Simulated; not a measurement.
# Levels of theory for the phonons of CsSe4Cl (built on the sites of a database entry of CsClO4), part 2 of 2

Which level is worth its cost for the vibrations of CsSe4Cl (built on the sites of a database entry of CsClO4)?

DFT PBEsol, scalar-relativistic, plane waves, PAW (the session's first sound run).

So far, highest optical mode at the zone centre (no LO-TO term) (cm⁻¹): step 5 (phonons at this level, cutoff 420 eV, spin none, PBEsol, PAW) 230; step 7 (LDA, PAW, cell volume -4.4 %) 236.

The structure was built from a prototype and need not be the compound's stable phase.

### 9. Phonons at this level, cutoff 420 eV, spin none (run 3)

Contents of input.yaml:

```yaml
crystal:
  lattice:
    - [0.0, 5.0364103095, 5.0364103095]
    - [5.0364103095, 0.0, 5.0364103095]
    - [5.0364103095, 5.0364103095, 0.0]
  atoms:
    - { symbol: Cs, position: [0.5, 0.5, 0.5] }
    - { symbol: Cl, position: [0.0, 0.0, 0.0] }
    - { symbol: Se, position: [0.1523876786, 0.1523876786, 0.1523876786] }
    - { symbol: Se, position: [0.5428369642, 0.1523876786, 0.1523876786] }
    - { symbol: Se, position: [0.1523876786, 0.1523876786, 0.5428369642] }
    - { symbol: Se, position: [0.1523876786, 0.5428369642, 0.1523876786] }
kpoints:
  mp_grid: { grid: [6, 6, 6] }
hamiltonian:
  xc: pbe
scf:
  occupations: { method: methfessel_paxton, width: 0.2 }
output:
  eigenvalues: true
phonons:
  method: dfpt
```

Launch:

```console
$ dft run input.yaml --threads 8 --pin off --max-ram 14336MiB --backend cpu --events-out ev --progress --plain --runs-dir out
```

Run time: 48 s. Hardware: 8 threads of Arm Neoverse V2, shared host; peak memory 3.2 GiB; 6.1 min of CPU time.

The highest optical mode at the zone centre (no LO-TO term) is 217.0 cm⁻¹, -12.6 cm⁻¹ against the base run, at a volume +7.5 % from the base. Acoustic zeros apart, the lowest mode solved is imaginary, 137.2i cm⁻¹, so the energy falls along it.

### 10. Relaxation at the next level, cutoff 420 eV, spin none (run 3)

revPBE binds more weakly than PBE, so it marks the soft end of the GGA family. The cell is relaxed at this level first, starting from the base cell; the level goes from PBEsol, PAW to revPBE, PAW.

This step: DFT revPBE, scalar-relativistic, plane waves, PAW.

Contents of input.yaml:

```yaml
crystal:
  lattice:
    - [0.0, 4.9159953099, 4.9159953099]
    - [4.9159953099, 0.0, 4.9159953099]
    - [4.9159953099, 4.9159953099, 0.0]
  atoms:
    - { symbol: Cs, position: [0.5, 0.5, 0.5] }
    - { symbol: Cl, position: [0.0, 0.0, 0.0] }
    - { symbol: Se, position: [0.1512066273, 0.1512066273, 0.1512066273] }
    - { symbol: Se, position: [0.5463801182, 0.1512066273, 0.1512066273] }
    - { symbol: Se, position: [0.1512066273, 0.1512066273, 0.5463801182] }
    - { symbol: Se, position: [0.1512066273, 0.5463801182, 0.1512066273] }
kpoints:
  mp_grid: { grid: [6, 6, 6] }
hamiltonian:
  xc: revpbe
scf:
  occupations: { method: methfessel_paxton, width: 0.2 }
output:
  forces: true
  stress: true
  eigenvalues: true
relax:
  adjacent_minimum: "off"
  f_tol: 0.001
  max_steps: 60
  cell: { stress_tol: 0.01 }
```

It took 11 s on 8 threads; peak memory 0.95 GiB; 78 s of CPU time.

The steps of the relaxation:

| step | energy less that of the first step (eV) | largest force component (eV/Å) | pressure (GPa) | volume (Å³) |
| --- | --- | --- | --- | --- |
| 1 | 0.0000 | 0.0481 | 2.32 | 237.61 |
| 2 | -0.1442 | 0.1929 | 0.50 | 255.10 |
| 3 | -0.1939 | 0.0807 | 0.20 | 268.85 |
| 4 | -0.1970 | 0.0003 | 0.01 | 269.83 |
| 5* | -0.1975 | 0.0005 | 0.01 | 269.83 |

Relaxation steps marked * repeat the geometry before them on a plane-wave basis chosen anew for their cell, so energy and pressure can jump there.

Forces are held to the 24 operations that the run works with; a distortion that breaks them can't arise in this run.

```csv
"conventional cell, symmetrised",before,after,change
a (Å),9.832,10.258,+4.3 %
b (Å),9.832,10.258,+4.3 %
c (Å),9.832,10.258,+4.3 %
volume (Å³/atom),39.60,44.97,+13.6 %
```

The atoms that moved most (Å, as changes of fractional coordinates times the final cell):

| atom | dx | dy | dz | length |
| --- | --- | --- | --- | --- |
| Se5 | -0.026 | -0.026 | 0.026 | 0.045 |
| Se6 | -0.026 | 0.026 | -0.026 | 0.045 |
| Se4 | 0.026 | -0.026 | -0.026 | 0.045 |
| Se3 | 0.026 | 0.026 | 0.026 | 0.045 |

Final coordinates:

```xyz
6
Lattice="0.0000 5.1288 5.1288 5.1288 0.0000 5.1288 5.1288 5.1288 0.0000" Properties=species:S:1:pos:R:3 pbc="T T T"
Cs    5.1288    5.1288    5.1288
Cl    0.0000    0.0000    0.0000
Se    1.5768    1.5768    1.5768
Se    1.5768    3.5520    3.5520
Se    3.5520    3.5520    1.5768
Se    3.5520    1.5768    3.5520
```

The volume is 44.97 Å³/atom, +13.6 % against the base level.

### 11. Phonons at this level, cutoff 420 eV, spin none (run 4)

Contents of input.yaml:

```yaml
crystal:
  lattice:
    - [0.0, 5.1288289919, 5.1288289919]
    - [5.1288289919, 0.0, 5.1288289919]
    - [5.1288289919, 5.1288289919, 0.0]
  atoms:
    - { symbol: Cs, position: [0.5, 0.5, 0.5] }
    - { symbol: Cl, position: [0.0, 0.0, 0.0] }
    - { symbol: Se, position: [0.1537195951, 0.1537195951, 0.1537195951] }
    - { symbol: Se, position: [0.5388412148, 0.1537195951, 0.1537195951] }
    - { symbol: Se, position: [0.1537195951, 0.1537195951, 0.5388412148] }
    - { symbol: Se, position: [0.1537195951, 0.5388412148, 0.1537195951] }
kpoints:
  mp_grid: { grid: [6, 6, 6] }
hamiltonian:
  xc: revpbe
scf:
  occupations: { method: methfessel_paxton, width: 0.2 }
output:
  eigenvalues: true
phonons:
  method: dfpt
```

Run time: 54 s. Hardware: 8 threads; peak memory 3.3 GiB; 6.8 min of CPU time.

Patterns of degenerate modes are one choice out of their space. Modes at Γ, with each element's share of the kinetic energy (negative means imaginary):

```
mode  frequency (cm⁻¹)  symmetry  Cs %  Cl %  Se %
   1            -143.8        T2     0     2    98
   2            -143.8        T2     0     2    98
   3            -143.8        T2     0     2    98
   4            -137.0         E     0     0   100
   5            -137.0         E     0     0   100
   6               0.0  acoustic    27     7    65
   7               0.0  acoustic    27     7    65
   8               0.0  acoustic    27     7    65
   9              23.8        T2    72     3    25
  10              23.8        T2    72     3    25
  11              23.8        T2    72     3    25
  12              44.0        T1     0     0   100
  13              44.0        T1     0     0   100
  14              44.0        T1     0     0   100
  15             105.2        T2     0    88    12
  16             105.2        T2     0    88    12
  17             105.2        T2     0    88    12
  18             210.4        A1     0     0   100
```

Displacements in mode 2 (-143.8 cm⁻¹), the largest set to 1:
```
Cs1 -0.12  0.01  0.02
Cl2  0.52 -0.03 -0.09
Se3  0.19 -0.71 -0.81
Se4 -0.20  1.00  0.91
Se5 -0.10 -1.00  0.81
Se6  0.09  0.71 -0.91
```

Displacements in mode 14 (44.0 cm⁻¹), the largest set to 1:
```
Cs1  0.00  0.00  0.00
Cl2  0.00  0.00  0.00
Se3 -0.53  0.45  0.08
Se4  0.53 -0.47  1.00
Se5 -0.55  0.47 -0.08
Se6  0.55 -0.45 -1.00
```

The highest optical mode at the zone centre (no LO-TO term) is 210.4 cm⁻¹, -19.2 cm⁻¹ against the base run, at a volume +13.6 % from the base. Acoustic zeros apart, the lowest mode solved is imaginary, 143.8i cm⁻¹, so the energy falls along it.

### 12. Relaxation at the next level, cutoff 250 eV, spin none

This rung keeps the level and lowers the cutoff, to see what a cheap basis costs in accuracy. The cell is relaxed at this level first, starting from the base cell; the level goes from PBEsol, PAW to PBEsol, PAW, 250 eV, with a cutoff of 250 eV.

This step: DFT PBEsol, scalar-relativistic, plane waves, PAW.

Contents of input.yaml:

```yaml
crystal:
  lattice:
    - [0.0, 4.9159953099, 4.9159953099]
    - [4.9159953099, 0.0, 4.9159953099]
    - [4.9159953099, 4.9159953099, 0.0]
  atoms:
    - { symbol: Cs, position: [0.5, 0.5, 0.5] }
    - { symbol: Cl, position: [0.0, 0.0, 0.0] }
    - { symbol: Se, position: [0.1512066273, 0.1512066273, 0.1512066273] }
    - { symbol: Se, position: [0.5463801182, 0.1512066273, 0.1512066273] }
    - { symbol: Se, position: [0.1512066273, 0.1512066273, 0.5463801182] }
    - { symbol: Se, position: [0.1512066273, 0.5463801182, 0.1512066273] }
kpoints:
  mp_grid: { grid: [6, 6, 6] }
hamiltonian:
  xc: pbesol
scf:
  occupations: { method: methfessel_paxton, width: 0.2 }
output:
  forces: true
  stress: true
  eigenvalues: true
  write_density: true
  write_potential: true
  elf: true
  volumetric_format: npy
basis:
  ecutwfc: 250.0
relax:
  adjacent_minimum: "off"
  f_tol: 0.001
  max_steps: 60
  cell: { stress_tol: 0.01 }
```

It took 6.1 s on 8 threads; peak memory 0.59 GiB; 42 s of CPU time.

The steps of the relaxation:

```
step  energy less that of the first step (eV)  largest force component (eV/Å)  pressure (GPa)  volume (Å³)
   1                                   0.0000                          0.0164            0.02       237.61
   2                                   0.0076                          0.0065           -0.06       237.75
   3                                  -0.0130                          0.0032            0.06       237.37
   4                                  -0.0011                          0.0000            0.00       237.59
  5*                                   0.0094                          0.0001            0.00       237.59
```

Relaxation steps marked * repeat the geometry before them on a plane-wave basis chosen anew for their cell, so energy and pressure can jump there. Relaxation step 3 was tried and not accepted.

Forces are held to the 24 operations that the run works with; a distortion that breaks them can't arise in this run.

| conventional cell, symmetrised | before | after | change |
| --- | --- | --- | --- |
| a (Å) | 9.832 | 9.832 | -0.0 % |
| b (Å) | 9.832 | 9.832 | -0.0 % |
| c (Å) | 9.832 | 9.832 | -0.0 % |
| volume (Å³/atom) | 39.60 | 39.60 | -0.0 % |

The relaxed structure:

```cif
data_structure
_symmetry_space_group_name_H-M 'P 1'
_symmetry_Int_Tables_number 1
_cell_length_a 6.9521
_cell_length_b 6.9521
_cell_length_c 6.9521
_cell_angle_alpha 60.000
_cell_angle_beta 60.000
_cell_angle_gamma 60.000
_cell_volume 237.59
loop_
_atom_site_label
_atom_site_type_symbol
_atom_site_fract_x
_atom_site_fract_y
_atom_site_fract_z
_atom_site_occupancy
Cs1 Cs 0.50000 0.50000 0.50000 1
Cl2 Cl 0.00000 0.00000 0.00000 1
Se3 Se 0.15109 0.15109 0.15109 1
Se4 Se 0.54673 0.15109 0.15109 1
Se5 Se 0.15109 0.15109 0.54673 1
Se6 Se 0.15109 0.54673 0.15109 1
```

The volume is 39.60 Å³/atom, -0.0 % against the base level.

### 13. Phonons at this level, cutoff 250 eV, spin none

Contents of input.yaml:

```yaml
crystal:
  lattice:
    - [0.0, 4.9158699888, 4.9158699888]
    - [4.9158699888, 0.0, 4.9158699888]
    - [4.9158699888, 4.9158699888, 0.0]
  atoms:
    - { symbol: Cs, position: [0.5, 0.5, 0.5] }
    - { symbol: Cl, position: [0.0, 0.0, 0.0] }
    - { symbol: Se, position: [0.1510910682, 0.1510910682, 0.1510910682] }
    - { symbol: Se, position: [0.5467267955, 0.1510910682, 0.1510910682] }
    - { symbol: Se, position: [0.1510910682, 0.1510910682, 0.5467267955] }
    - { symbol: Se, position: [0.1510910682, 0.5467267955, 0.1510910682] }
kpoints:
  mp_grid: { grid: [6, 6, 6] }
hamiltonian:
  xc: pbesol
scf:
  occupations: { method: methfessel_paxton, width: 0.2 }
output:
  eigenvalues: true
basis:
  ecutwfc: 250.0
phonons:
  method: dfpt
```

Run time: 27 s. Hardware: 8 threads; peak memory 1.6 GiB; 3.2 min of CPU time.

The highest optical mode at the zone centre (no LO-TO term) is 223.7 cm⁻¹, -6.0 cm⁻¹ against the base run, at a volume -0.0 % from the base. Acoustic zeros apart, the lowest mode solved is imaginary, 134.4i cm⁻¹, so the energy falls along it.

### 14. Relaxation at the next level, cutoff 420 eV, spin spin-orbit

PBE is the common GGA; it tends to give cells a little large. Spin-orbit coupling is switched on, since it can soften modes where heavy elements set the states near the gap or the Fermi level. The cell is relaxed at this level first, starting from the base cell; the level goes from PBEsol, PAW to PBE+SOC, PAW. More than one thing changes, so a shift can't be laid on one alone.

This step: DFT PBE, spin-orbit coupling, plane waves, PAW.

Contents of input.yaml:

```yaml
crystal:
  lattice:
    - [0.0, 4.9159953099, 4.9159953099]
    - [4.9159953099, 0.0, 4.9159953099]
    - [4.9159953099, 4.9159953099, 0.0]
  atoms:
    - { symbol: Cs, position: [0.5, 0.5, 0.5] }
    - { symbol: Cl, position: [0.0, 0.0, 0.0] }
    - { symbol: Se, position: [0.1512066273, 0.1512066273, 0.1512066273] }
    - { symbol: Se, position: [0.5463801182, 0.1512066273, 0.1512066273] }
    - { symbol: Se, position: [0.1512066273, 0.1512066273, 0.5463801182] }
    - { symbol: Se, position: [0.1512066273, 0.5463801182, 0.1512066273] }
kpoints:
  mp_grid: { grid: [6, 6, 6] }
hamiltonian:
  xc: pbe
  pseudopotentials: { kind: paw_fr }
scf:
  occupations: { method: methfessel_paxton, width: 0.2 }
output:
  forces: true
  stress: true
  eigenvalues: true
  write_density: true
  write_potential: true
  elf: true
  volumetric_format: npy
magnetization:
  noncollinear: true
  spin_orbit: true
relax:
  adjacent_minimum: "off"
  f_tol: 0.001
  max_steps: 60
  cell: { stress_tol: 0.01 }
```

Wall time 95 s (8 threads); peak memory 3.5 GiB.

The volume is 42.81 Å³/atom, +8.1 % against the base level.

### 15. Phonons at this level, cutoff 420 eV, spin spin-orbit

input.yaml, the sections that differ from step 14:

```yaml
crystal:
  lattice:
    - [0.0, 5.0455119658, 5.0455119658]
    - [5.0455119658, 0.0, 5.0455119658]
    - [5.0455119658, 5.0455119658, 0.0]
  atoms:
    - { symbol: Cs, position: [0.5, 0.5, 0.5] }
    - { symbol: Cl, position: [0.0, 0.0, 0.0] }
    - { symbol: Se, position: [0.1524999764, 0.1524999764, 0.1524999764] }
    - { symbol: Se, position: [0.5425000707, 0.1524999764, 0.1524999764] }
    - { symbol: Se, position: [0.1524999764, 0.1524999764, 0.5425000707] }
    - { symbol: Se, position: [0.1524999764, 0.5425000707, 0.1524999764] }
output:
  eigenvalues: true
phonons:
  method: dfpt
# kpoints, hamiltonian, scf, magnetization: as in step 14
# relax: removed
```

It took 7.2 min on 8 threads; peak memory 8.8 GiB.

Patterns of degenerate modes are one choice out of their space. Modes at Γ, with each element's share of the kinetic energy (negative means imaginary):

```
mode  frequency (cm⁻¹)  symmetry  Cs %  Cl %  Se %
   1            -137.1        T2     0     1    98
   2            -137.1        T2     0     1    98
   3            -137.1        T2     0     1    98
   4            -123.9         E     0     0   100
   5            -123.9         E     0     0   100
   6               0.0  acoustic    27     7    65
   7               0.0  acoustic    27     7    65
   8               0.0  acoustic    27     7    65
   9              26.1        T2    72     3    25
  10              26.1        T2    72     3    25
  11              26.1        T2    72     3    25
  12              42.5        T1     0     0   100
  13              42.5        T1     0     0   100
  14              42.5        T1     0     0   100
  15             123.5        T2     0    89    11
  16             123.5        T2     0    89    11
  17             123.5        T2     0    89    11
  18             216.1        A1     0     0   100
```

The highest optical mode at the zone centre (no LO-TO term) is 216.1 cm⁻¹, -13.5 cm⁻¹ against the base run, at a volume +8.1 % from the base. Acoustic zeros apart, the lowest mode solved is imaginary, 137.1i cm⁻¹, so the energy falls along it.

### 16. The series together

Times are for 8 threads of Arm Neoverse V2, shared host. The series side by side:

| no. | level | highest optical mode at the zone centre (no LO-TO term) (cm⁻¹) | volume per atom (Å³) | lowest optical zone-centre mode (cm⁻¹) | time | memory (GiB) |
| --- | --- | --- | --- | --- | --- | --- |
| 1 | PBEsol, PAW | 229.6 | 39.60 | -129.0 | 47 s | 3.0 |
| 2 | LDA, PAW | 236.2 | 37.85 | -121.3 | 44 s | 2.8 |
| 3 | PBE, PAW | 217.0 | 42.58 | -137.2 | 48 s | 3.2 |
| 4 | revPBE, PAW | 210.4 | 44.97 | -143.8 | 54 s | 3.3 |
| 5 | PBEsol, PAW, 250 eV | 223.7 | 39.60 | -134.4 | 27 s | 1.6 |
| 6 | PBE+SOC, PAW | 216.1 | 42.81 | -137.1 | 7.2 min | 8.8 |

### 17. The ladder

All rungs together, with their cost.

Cost is the CPU time of the rung's last relaxation and its phonon run. Ladder, by row:

```
              level  volume (Å³/atom)  gap on mesh (eV)  highest optical mode at Γ (cm⁻¹)  lowest solved mode, acoustic zeros apart (cm⁻¹)  highest frequency (cm⁻¹)  zero-point energy (eV/cell)  mean ε∞  core-minutes
        PBEsol, PAW              39.6                 0                             229.6                                             -129                         –                            –        –           6.9
           LDA, PAW             37.85                 0                             236.2                                           -121.3                         –                            –        –           6.6
           PBE, PAW             42.58                 0                               217                                           -137.2                         –                            –        –           7.3
        revPBE, PAW             44.97                 0                             210.4                                           -143.8                         –                            –        –           8.1
PBEsol, PAW, 250 eV              39.6                 0                             223.7                                           -134.4                         –                            –        –           3.9
       PBE+SOC, PAW             42.81                 0                             216.1                                           -137.1                         –                            –        –            68
```

### 18. Summary of results

```yaml
highest_optical_mode_at_the_zone_centre_no_lo_to_term_pbesol_paw: 230 cm⁻¹
highest_optical_mode_at_the_zone_centre_no_lo_to_term_lda_paw: 236 cm⁻¹
highest_optical_mode_at_the_zone_centre_no_lo_to_term_pbe_paw: 217 cm⁻¹
highest_optical_mode_at_the_zone_centre_no_lo_to_term_revpbe_paw: 210 cm⁻¹
highest_optical_mode_at_the_zone_centre_no_lo_to_term_pbesol_paw_250_ev: 224 cm⁻¹
highest_optical_mode_at_the_zone_centre_no_lo_to_term_pbe_soc_paw: 216 cm⁻¹
```

**Reading.** By the CPU time of the phonon run, the cheapest rung within 2 % of the dearest one (PBE+SOC, PAW, 216 cm⁻¹) in this frequency is PBE, PAW (217 cm⁻¹). Cost alone does not say which rung is right; that takes a measurement or a higher method. Across the rungs the highest optical mode at the zone centre (no LO-TO term) spans 210 cm⁻¹ (revPBE, PAW) to 236 cm⁻¹ (LDA, PAW), a spread of 11.2 % of the base value, while the cell spans 37.85 (LDA, PAW) to 44.97 Å³/atom (revPBE, PAW). The structure has imaginary modes at every level. The phonon runs cost from 3.2 min (PBEsol, PAW, 250 eV) to 56 min (PBE+SOC, PAW) of CPU time. The lowest optical mode at Γ spans -144 cm⁻¹ (revPBE, PAW) to -121 cm⁻¹ (LDA, PAW) (negative means imaginary). With no gap, or one that is small against the smearing, the frequencies hang on the k mesh and the smearing, most of all near Kohn anomalies. The program warns that a cutoff lies under the one recommended for the potentials. A semilocal functional can close a gap that the real compound would have, so the metallic treatment may be an artefact of the level. The starting cell was built on a prototype and not taken from a measurement, so the phase need not exist. These are harmonic frequencies at zero temperature: anharmonic shifts, linewidths and thermal expansion are left out.

[Logs are printed without paths, hosts, clocks, repeated set-up lines and the standing remarks that a program may print on its own settings, such as how far it seeks lower states.]

[Hosts, paths, dates, database ids (printed as entryN), source tags and the programs' standing remarks are cut or masked in the printed files.]
